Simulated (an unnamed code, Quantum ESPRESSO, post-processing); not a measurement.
# Gate doping of 1T-TiO2, 1 layer, part 5 of 7

How rigid are the bands of 1T-TiO2, 1 layer under field-effect doping?

Quantum ESPRESSO 7.5; plane-wave DFT, PBE, GBRV ultrasoft pseudopotentials; geometry by the unnamed code with PAW datasets.

So far. Step 7 (Self-consistent run: charge -0.031 e against a gate): The run needed 14 iterations to bring the estimated error under 1e-07 Ry. Step 8 (Valence density): The density integrates to 24.031 electrons, as the 24.03 of the input ask.

### 11. Ground state: charge 0.031 e against a gate

Contents of g2.in:

```
&control
  prefix = 'g2'
  outdir = './out'
  pseudo_dir = './pseudo'
  calculation = 'scf'
  tprnfor = .true.
  tefield = .true.
  dipfield = .true.
  gate = .true.
/
&system
  ibrav = 0
  nat = 3
  ntyp = 2
  ecutwfc = 40
  ecutrho = 200
  occupations = 'smearing'
  smearing = 'fd'
  degauss = 0.004
  edir = 3
  emaxpos = 0.22511
  eopreg = 0.01
  eamp = 0.0
  zgate = 0.23711
  block = .true.
  block_1 = 0.155348
  block_2 = 0.318872
  block_height = 2.0
  tot_charge = 0.031
  nbnd = 18
/
&electrons
  conv_thr = 1e-07
  mixing_beta = 0.4
  electron_maxstep = 120
  mixing_mode = 'local-TF'
  startingpot = 'file'
/
ATOMIC_SPECIES
  O   15.9990  o_pbe_v1.2.uspp.F.UPF
  Ti  47.8670  ti_pbe_v1.4.uspp.F.UPF
CELL_PARAMETERS angstrom
  2.98951011960843 -0.00000000000000 -0.00000000000000
  -1.49475505980422 2.58899170845156 0.00000000000000
  -0.00000000000000 0.00000000000000 24.46119212310000
ATOMIC_POSITIONS crystal
  O   0.666666666667 0.333333333333 0.460563680441
  Ti  0.000000000000 -0.000000000000 0.500000001947
  O   0.333333333333 0.666666666667 0.539436317612
K_POINTS automatic
  12 12 1 0 0 0
```

The run is started by

```console
> cp -r out/g1.save out/g2.save
> OMP_NUM_THREADS=1 mpirun -n 4 pw.x -nk 4 -in g2.in > g2.out
```

Log:

```text
[banner, memory and clock lines left out]
Program PWSCF v.7.5 starts
[...]
Message from routine setup:
[...]
number of electrons       =        23.97
     number of Kohn-Sham states=           18
     kinetic-energy cutoff     =      40.0000  Ry
     charge density cutoff     =     200.0000  Ry
[...]
number of k points=    19  Fermi-Dirac smearing, width (Ry)=  0.0040
[...]
Dense  grid:    61007 G-vectors     FFT dimensions: (  25,  25, 216)
[...]
The initial density is read from file :
[...]
negative rho (up, down):  5.692E-03 0.000E+00
[...]
Starting wfcs are   18 randomized atomic wfcs
[...]
negative rho (up, down):  5.364E-03 0.000E+00
[...]
estimated scf accuracy    <       0.09175096 Ry
[...]
negative rho (up, down):  5.456E-03 0.000E+00
[...]
estimated scf accuracy    <       0.02476521 Ry
[...]
negative rho (up, down):  6.151E-03 0.000E+00
[...]
estimated scf accuracy    <       0.00863937 Ry
[...]
negative rho (up, down):  6.520E-03 0.000E+00
[...]
estimated scf accuracy    <       0.00154135 Ry
[...]
negative rho (up, down):  6.021E-03 0.000E+00
[...]
estimated scf accuracy    <       0.00045125 Ry
[...]
negative rho (up, down):  5.554E-03 0.000E+00
[...]
estimated scf accuracy    <       0.00021540 Ry
[...]
negative rho (up, down):  4.874E-03 0.000E+00
[...]
estimated scf accuracy    <       0.00014242 Ry
[...]
negative rho (up, down):  4.729E-03 0.000E+00
[...]
estimated scf accuracy    <       0.00009476 Ry
[...]
negative rho (up, down):  5.055E-03 0.000E+00
[...]
estimated scf accuracy    <       0.00006578 Ry
[...]
negative rho (up, down):  5.282E-03 0.000E+00
[...]
estimated scf accuracy    <       0.00002996 Ry
[...]
negative rho (up, down):  5.483E-03 0.000E+00
[...]
estimated scf accuracy    <       0.00001571 Ry
[...]
negative rho (up, down):  5.610E-03 0.000E+00
[...]
estimated scf accuracy    <       0.00000375 Ry
[...]
negative rho (up, down):  5.769E-03 0.000E+00
[...]
estimated scf accuracy    <       0.00000204 Ry
[...]
negative rho (up, down):  5.783E-03 0.000E+00
[...]
estimated scf accuracy    <       0.00000045 Ry
[...]
negative rho (up, down):  5.794E-03 0.000E+00
[...]
estimated scf accuracy    <       0.00000027 Ry
[...]
negative rho (up, down):  5.791E-03 0.000E+00
[...]
Total length         45.7627 bohr
[...]
estimated scf accuracy    <       0.00000014 Ry
[...]
negative rho (up, down):  5.811E-03 0.000E+00
[...]
Computed dipole along edir(3) :
[...]
Dipole                0.2895 Ry au,          0.7357 Debye
        Dipole field          0.0028 Ry au,
        Potential amp.       -0.2606 Ry
        Total length         45.7627 bohr
[...]
the Fermi energy is    -5.7668 ev
!    total energy              =    -181.57056586 Ry
     estimated scf accuracy    <       0.00000003 Ry
     smearing contrib. (-TS)   =      -0.00047955 Ry
     internal energy E=F+TS    =    -181.57008630 Ry
[...]
one-electron contribution =   -1631.27788642 Ry
     hartree contribution      =     814.02555523 Ry
     xc contribution           =     -32.57407716 Ry
     ewald contribution        =     665.23432834 Ry
     electric field correction =       0.00082410 Ry
     gate field correction     =       3.02116961 Ry
     convergence has been achieved in  17 iterations
     negative rho (up, down):  5.811E-03 0.000E+00
[...]
Total force =     0.011819     Total SCF correction =     0.000452
[...]
```

Read from the output:

| Item | Value |
| --- | --- |
| Fermi energy | -5.767 eV |

### 12. Density by pp.x

Contents of g2.rho.in:

```
&inputpp
  prefix = 'g2'
  outdir = './out'
  filplot = 'g2.rho.dat'
  plot_num = 0
/
```

The run is started by

```console
> OMP_NUM_THREADS=1 mpirun -n 4 pp.x -in g2.rho.in > g2.rho.out
```

Read from the output:

```
electrons by integration : 23.97 e
```

### 13. Potential by pp.x

The vacuum level is read from the electrostatic potential (plot_num = 11), averaged over planes.

Contents of g2.pot.in:

```
&inputpp
  prefix = 'g2'
  outdir = './out'
  filplot = 'g2.pot.dat'
  plot_num = 11
/
```

The run is started by

```console
> OMP_NUM_THREADS=1 mpirun -n 4 pp.x -in g2.pot.in > g2.pot.out
```

### 14. Bands along a path: charge 0.031 e against a gate

Contents of g2.bands.in:

```
&control
  prefix = 'g2.bands'
  outdir = './out'
  pseudo_dir = './pseudo'
  calculation = 'bands'
  tefield = .true.
  dipfield = .true.
  gate = .true.
/
&system
  ibrav = 0
  nat = 3
  ntyp = 2
  ecutwfc = 40
  ecutrho = 200
  occupations = 'smearing'
  smearing = 'fd'
  degauss = 0.004
  edir = 3
  emaxpos = 0.22511
  eopreg = 0.01
  eamp = 0.0
  zgate = 0.23711
  block = .true.
  block_1 = 0.155348
  block_2 = 0.318872
  block_height = 2.0
  tot_charge = 0.031
  nbnd = 18
/
&electrons
  conv_thr = 1e-07
  mixing_beta = 0.4
  electron_maxstep = 120
  mixing_mode = 'local-TF'
/
ATOMIC_SPECIES
  O   15.9990  o_pbe_v1.2.uspp.F.UPF
  Ti  47.8670  ti_pbe_v1.4.uspp.F.UPF
CELL_PARAMETERS angstrom
  2.98951011960843 -0.00000000000000 -0.00000000000000
  -1.49475505980422 2.58899170845156 0.00000000000000
  -0.00000000000000 0.00000000000000 24.46119212310000
ATOMIC_POSITIONS crystal
  O   0.666666666667 0.333333333333 0.460563680441
  Ti  0.000000000000 -0.000000000000 0.500000001947
  O   0.333333333333 0.666666666667 0.539436317612
K_POINTS crystal_b
4
  0.0000000000 0.0000000000 0.0000000000 14
  0.5000000000 0.0000000000 0.0000000000 14
  0.3333333333 0.3333333333 0.0000000000 14
  0.0000000000 0.0000000000 0.0000000000 1
```

The run is started by

```console
> cp -r out/g2.save out/g2.bands.save
> cp out/g2.xml out/g2.bands.xml
> OMP_NUM_THREADS=1 mpirun -n 4 pw.x -nk 4 -in g2.bands.in > g2.bands.out
```

Log:

```text
[banner, memory and clock lines left out]
Program PWSCF v.7.5 starts
[citation notice left out]

[...]
Message from routine setup:
[...]
bravais-lattice index     =            0
     lattice parameter (alat)  =       5.6494  a.u.
     unit-cell volume          =    1277.6294 (a.u.)^3
     number of atoms/cell      =            3
     number of atomic types    =            2
     number of electrons       =        23.97
     number of Kohn-Sham states=           18
     kinetic-energy cutoff     =      40.0000  Ry
     charge density cutoff     =     200.0000  Ry
     Exchange-correlation=  SLA  PW   PBX  PBC
                           (   1   4   3   4   0   0   0)

[...]
PseudoPot. # 1 for O  read from file:
     ./pseudo/o_pbe_v1.2.uspp.F.UPF
     Pseudo is Ultrasoft + core correction, Zval =  6.0
     Generated by new atomic code, or converted to UPF format
     Using radial grid of  737 points,  5 beta functions with:
                l(1) =   0
                l(2) =   0
                l(3) =   1
                l(4) =   1
                l(5) =   2
     Q(r) pseudized with  8 coefficients,  rinner =    0.900   0.900   0.900
                                                       0.900   0.900

     PseudoPot. # 2 for Ti read from file:
     ./pseudo/ti_pbe_v1.4.uspp.F.UPF
     Pseudo is Ultrasoft + core correction, Zval = 12.0
     Generated by new atomic code, or converted to UPF format
     Using radial grid of  851 points,  6 beta functions with:
                l(1) =   0
                l(2) =   0
                l(3) =   1
                l(4) =   1
                l(5) =   2
                l(6) =   2
     Q(r) pseudized with  6 coefficients,  rinner =    1.000   1.000   1.000
                                                       1.000   1.000

     atomic species   valence    mass     pseudopotential
     O                 6.00    15.99900     O ( 1.00)
     Ti               12.00    47.86700     Ti( 1.00)

      6 Sym. Ops. (no inversion) found

                                    s                        frac. trans.

      isym =  1     identity

 cryst.   s( 1) = (     1          0          0      )
                  (     0          1          0      )
                  (     0          0          1      )

 cart.    s( 1) = (  1.0000000 -0.0000000  0.0000000 )
                  (  0.0000000  1.0000000  0.0000000 )
                  (  0.0000000  0.0000000  1.0000000 )

      isym =  2     120 deg rotation - cryst. axis [0,0,1]

 cryst.   s( 2) = (     0          1          0      )
                  (    -1         -1          0      )
                  (     0          0          1      )

 cart.    s( 2) = ( -0.5000000 -0.8660254  0.0000000 )
                  (  0.8660254 -0.5000000  0.0000000 )
                  (  0.0000000  0.0000000  1.0000000 )

      isym =  3     120 deg rotation - cryst. axis [0,0,-1]

 cryst.   s( 3) = (    -1         -1          0      )
                  (     1          0          0      )
                  (     0          0          1      )

 cart.    s( 3) = ( -0.5000000  0.8660254  0.0000000 )
                  ( -0.8660254 -0.5000000  0.0000000 )
                  (  0.0000000  0.0000000  1.0000000 )

      isym =  4     inv. 180 deg rotation - cart. axis [1,0,0]

 cryst.   s( 4) = (    -1          0          0      )
                  (     1          1          0      )
                  (     0          0          1      )

 cart.    s( 4) = ( -1.0000000 -0.0000000  0.0000000 )
                  (  0.0000000  1.0000000  0.0000000 )
                  (  0.0000000  0.0000000  1.0000000 )

      isym =  5     inv. 180 deg rotation - cryst. axis [0,1,0]

 cryst.   s( 5) = (     1          1          0      )
                  (     0         -1          0      )
                  (     0          0          1      )

 cart.    s( 5) = (  0.5000000  0.8660254  0.0000000 )
                  (  0.8660254 -0.5000000  0.0000000 )
                  (  0.0000000  0.0000000  1.0000000 )

      isym =  6     inv. 180 deg rotation - cryst. axis [1,1,0]

 cryst.   s( 6) = (     0         -1          0      )
                  (    -1          0          0      )
                  (     0          0          1      )

 cart.    s( 6) = (  0.5000000 -0.8660254  0.0000000 )
                  ( -0.8660254 -0.5000000  0.0000000 )
                  (  0.0000000  0.0000000  1.0000000 )

[...]
number of k points=    43  Fermi-Dirac smearing, width (Ry)=  0.0040
[...]
Dense  grid:    61007 G-vectors     FFT dimensions: (  25,  25, 216)

     Smooth grid:    43723 G-vectors     FFT dimensions: (  24,  24, 192)

     Adding charged plate to compensate the charge of the system - add_gatefield
     see PRB 89, 245406 (2014), works only for 2D systems perpendicular to z
                                i.e. 3rd lattice vector is (0,0,c)

        prefactor of the potential in [Ha a.u.]:     0.007047
               position of the gate within cell:     0.23711
         ion-gate + gate-gate contribution to the total energy:     3.021170
                         gate-gate contribution:     0.001683

        Adding potential to prevent charge spilling into region of the gate
        Potential is linearly increased and decreased within the first/last eopreg of block_size
        block_size =  0.16352 in units of unit cell length
        block_height =  2.00000 in Ry

     Check: negative core charge=   -0.000002

     The potential is recalculated from file :
     ./out/g2.bands.save/charge-density

     negative rho (up, down):  5.811E-03 0.000E+00

     Adding external electric field

     Computed dipole along edir(3) :
        Elec. dipole         -2.5068 Ry au,         -6.3716 Debye
        Ion. dipole          -2.5039 Ry au,         -6.3644 Debye
        Dipole                0.2895 Ry au,          0.7357 Debye
        Dipole field          0.0028 Ry au,

        Potential amp.       -0.2606 Ry
        Total length         45.7627 bohr

     Starting wfcs are   18 randomized atomic wfcs

     Band Structure Calculation
     Davidson diagonalization with overlap

     Computing kpt #:     1  of    11 on this pool

     Computing kpt #:     2  of    11 on this pool

     Computing kpt #:     3  of    11 on this pool

     Computing kpt #:     4  of    11 on this pool

     Computing kpt #:     5  of    11 on this pool

     Computing kpt #:     6  of    11 on this pool

     Computing kpt #:     7  of    11 on this pool

     Computing kpt #:     8  of    11 on this pool

     Computing kpt #:     9  of    11 on this pool

     Computing kpt #:    10  of    11 on this pool

     Computing kpt #:    11  of    11 on this pool

     ethr =  4.17E-10,  avg # of iterations = 55.3

     End of band structure calculation

          k = 0.0000 0.0000 0.0000 (  5481 PWs)   bands (ev):

   -62.2002 -38.4714 -38.1931 -38.1931 -23.2662 -21.4831  -9.5028  -9.5028
    -9.4951  -6.5039  -6.0671  -6.0671  -3.1662  -3.1662  -1.4523   1.0231
     1.0231   1.4018

          k = 0.0357 0.0206 0.0000 (  5477 PWs)   bands (ev):

   -62.1993 -38.4699 -38.2007 -38.1945 -23.2492 -21.4919  -9.5130  -9.4894
    -9.4761  -6.4781  -6.1336  -6.0975  -3.1449  -3.1334  -1.4572   0.9721
     1.0145   1.4384

[...]
```

Numbers from this step:

* valence top, on the run's zero: -5.869 eV
* conduction bottom, on the run's zero: -3.166 eV
* gap by band count: 2.703 eV

Band numbers count within the set of bands kept for display. The electronic bands at the labelled points (eV, zero at the Fermi level; v1 is the highest filled band, c1 the lowest empty one):

| point | v4 | v3 | v2 | v1 | c1 | c2 | c3 | c4 |
| --- | --- | --- | --- | --- | --- | --- | --- | --- |
| Γ | -3.73 | -0.74 | -0.30 | -0.30 | 2.60 | 2.60 | 4.31 | 6.79 |
| halfway | -3.09 | -2.13 | -1.11 | -0.15 | 3.00 | 3.45 | 4.03 | 5.84 |
| M | -2.65 | -1.78 | -1.32 | -0.75 | 2.86 | 3.63 | 3.70 | 6.22 |
| halfway | -2.13 | -2.03 | -1.58 | -0.85 | 2.92 | 3.71 | 3.79 | 6.22 |
| K | -2.88 | -1.57 | -1.49 | -1.18 | 2.81 | 3.87 | 3.88 | 6.18 |
| halfway | -2.95 | -2.01 | -1.61 | -0.12 | 3.30 | 3.43 | 3.90 | 5.97 |
| Γ | -3.73 | -0.74 | -0.30 | -0.30 | 2.60 | 2.60 | 4.31 | 6.79 |

Along this path the valence top lies between K and Γ and the conduction bottom at Γ.

### 15. Induced charge

The planar mean oscillates, so the rows of the table below give means over windows of 0.5 Å about each position, cut where the curve ends. Its maxima inside the range that stand out by 2 % of the span (Å: e/Å³): 11.21: -6.4e-4, 12.34: 2.2e-4, 13.14: 3.3e-4. Its minima: 10.65: -0.00308, 11.55: -0.00132, 12.80: -3.5e-4, 13.59: -2.8e-4.

Planar mean against z; means over each step:

| z (Å) | planar mean (e/Å³) |
| --- | --- |
| 6.5 | -1.5e-7 |
| 7.0 | -6.8e-7 |
| 7.5 | -2.9e-6 |
| 8.0 | -9.2e-6 |
| 8.5 | -3.3e-5 |
| 9.0 | -1.2e-4 |
| 9.5 | -4.2e-4 |
| 10.0 | -0.00129 |
| 10.5 | -0.00269 |
| 11.0 | -0.00191 |
| 11.5 | -9.9e-4 |
| 12.0 | -2.0e-4 |
| 12.5 | -4.5e-5 |
| 13.0 | -1.9e-5 |
| 13.5 | -1.3e-4 |
| 14.0 | -1.2e-4 |
| 14.5 | -2.3e-5 |
| 15.0 | -4.1e-6 |
| 15.5 | -6.7e-7 |
| 16.0 | -8.6e-8 |

Running integral, electrons below z against z:

z (Å), running integral, electrons below z (e/Å²) and a bar from the least value:
```
        7    0.00000 ##############################
        8    0.00000 ##############################
        9   -0.00005 ##############################
       10   -0.00061 #########################
       11   -0.00305 #######
       12   -0.00385 #
       13   -0.00392 #
       14   -0.00398 
       15   -0.00400 
       16   -0.00401 
       17   -0.00401 
       18   -0.00401 
       19   -0.00401 
       20   -0.00401 
       21   -0.00401 
       22   -0.00401 
       23   -0.00401 
       24   -0.00401
```

### 16. Ground state: charge -0.0774 e against a gate

g3.in is the input of step 11 with these lines changed:

```diff
@@ -1,3 +1,3 @@
 &control
-  prefix = 'g2'
+  prefix = 'g3'
   outdir = './out'
@@ -28,3 +28,3 @@
   block_height = 2.0
-  tot_charge = 0.031
+  tot_charge = -0.0774
   nbnd = 18
```

The run is started by

```console
> cp -r out/g2.save out/g3.save
> OMP_NUM_THREADS=1 mpirun -n 4 pw.x -nk 4 -in g3.in > g3.out
```

Log:

```text
[banner, memory and clock lines left out]
Program PWSCF v.7.5 starts
[...]
Message from routine setup:
[...]
number of electrons       =        24.08
     number of Kohn-Sham states=           18
     kinetic-energy cutoff     =      40.0000  Ry
     charge density cutoff     =     200.0000  Ry
[...]
number of k points=    19  Fermi-Dirac smearing, width (Ry)=  0.0040
[...]
Dense  grid:    61007 G-vectors     FFT dimensions: (  25,  25, 216)
[...]
The initial density is read from file :
[...]
negative rho (up, down):  5.837E-03 0.000E+00
[...]
Starting wfcs are   18 randomized atomic wfcs
[...]
negative rho (up, down):  8.278E-03 0.000E+00
[...]
estimated scf accuracy    <       0.20801244 Ry
[...]
negative rho (up, down):  1.492E-02 0.000E+00
[...]
estimated scf accuracy    <       0.08515969 Ry
[...]
negative rho (up, down):  2.074E-02 0.000E+00
[...]
estimated scf accuracy    <       0.02149555 Ry
[...]
negative rho (up, down):  2.234E-02 0.000E+00
[...]
estimated scf accuracy    <       0.00448379 Ry
[...]
negative rho (up, down):  1.807E-02 0.000E+00
[...]
estimated scf accuracy    <       0.00115985 Ry
[...]
negative rho (up, down):  1.549E-02 0.000E+00
[...]
estimated scf accuracy    <       0.00066956 Ry
[...]
negative rho (up, down):  1.181E-02 0.000E+00
[...]
estimated scf accuracy    <       0.00050101 Ry
[...]
negative rho (up, down):  8.755E-03 0.000E+00
[...]
estimated scf accuracy    <       0.00035440 Ry
[...]
negative rho (up, down):  8.325E-03 0.000E+00
[...]
estimated scf accuracy    <       0.00036031 Ry
[...]
negative rho (up, down):  8.009E-03 0.000E+00
[...]
estimated scf accuracy    <       0.00011289 Ry
[...]
negative rho (up, down):  7.071E-03 0.000E+00
[...]
estimated scf accuracy    <       0.00006618 Ry
[...]
negative rho (up, down):  6.607E-03 0.000E+00
[...]
estimated scf accuracy    <       0.00001547 Ry
[...]
negative rho (up, down):  5.969E-03 0.000E+00
[...]
estimated scf accuracy    <       0.00001055 Ry
[...]
negative rho (up, down):  5.789E-03 0.000E+00
[...]
estimated scf accuracy    <       0.00000351 Ry
[...]
negative rho (up, down):  5.637E-03 0.000E+00
[...]
estimated scf accuracy    <       0.00000151 Ry
[...]
negative rho (up, down):  5.592E-03 0.000E+00
[...]
estimated scf accuracy    <       0.00000067 Ry
[...]
negative rho (up, down):  5.599E-03 0.000E+00
[...]
estimated scf accuracy    <       0.00000024 Ry
[...]
negative rho (up, down):  5.614E-03 0.000E+00
[...]
Total length         45.7627 bohr
[...]
estimated scf accuracy    <       0.00000011 Ry
[...]
negative rho (up, down):  5.598E-03 0.000E+00
[...]
Computed dipole along edir(3) :
[...]
Dipole               -0.7128 Ry au,         -1.8118 Debye
        Dipole field         -0.0070 Ry au,
        Potential amp.        0.6417 Ry
        Total length         45.7627 bohr
[...]
the Fermi energy is    -1.7750 ev
!    total energy              =    -190.70354062 Ry
     estimated scf accuracy    <       0.00000003 Ry
     smearing contrib. (-TS)   =      -0.00076533 Ry
     internal energy E=F+TS    =    -190.70277529 Ry
[...]
one-electron contribution =   -1635.66847817 Ry
     hartree contribution      =     819.90204369 Ry
     xc contribution           =     -32.66187665 Ry
     ewald contribution        =     665.23432834 Ry
     electric field correction =       0.00499735 Ry
     gate field correction     =      -7.51378984 Ry
     convergence has been achieved in  19 iterations
     negative rho (up, down):  5.598E-03 0.000E+00
[...]
Total force =     0.033314     Total SCF correction =     0.000367
[...]
```

This step gave:

- Fermi energy: -1.775 eV

(Continued in part 6 of 7.)

[Logs are printed without paths, hosts, clocks, repeated set-up lines and the standing remarks that a program may print on its own settings, such as how far it seeks lower states.]

[Hosts, paths, dates, database ids (printed as entryN), source tags and the programs' standing remarks are cut or masked in the printed files.]

[Maps of the electrostatic potential energy from the unnamed code leave out the sawtooth potential of an applied field or a dipole correction, so their vacuum need not be flat; planar profiles and work functions include it.]
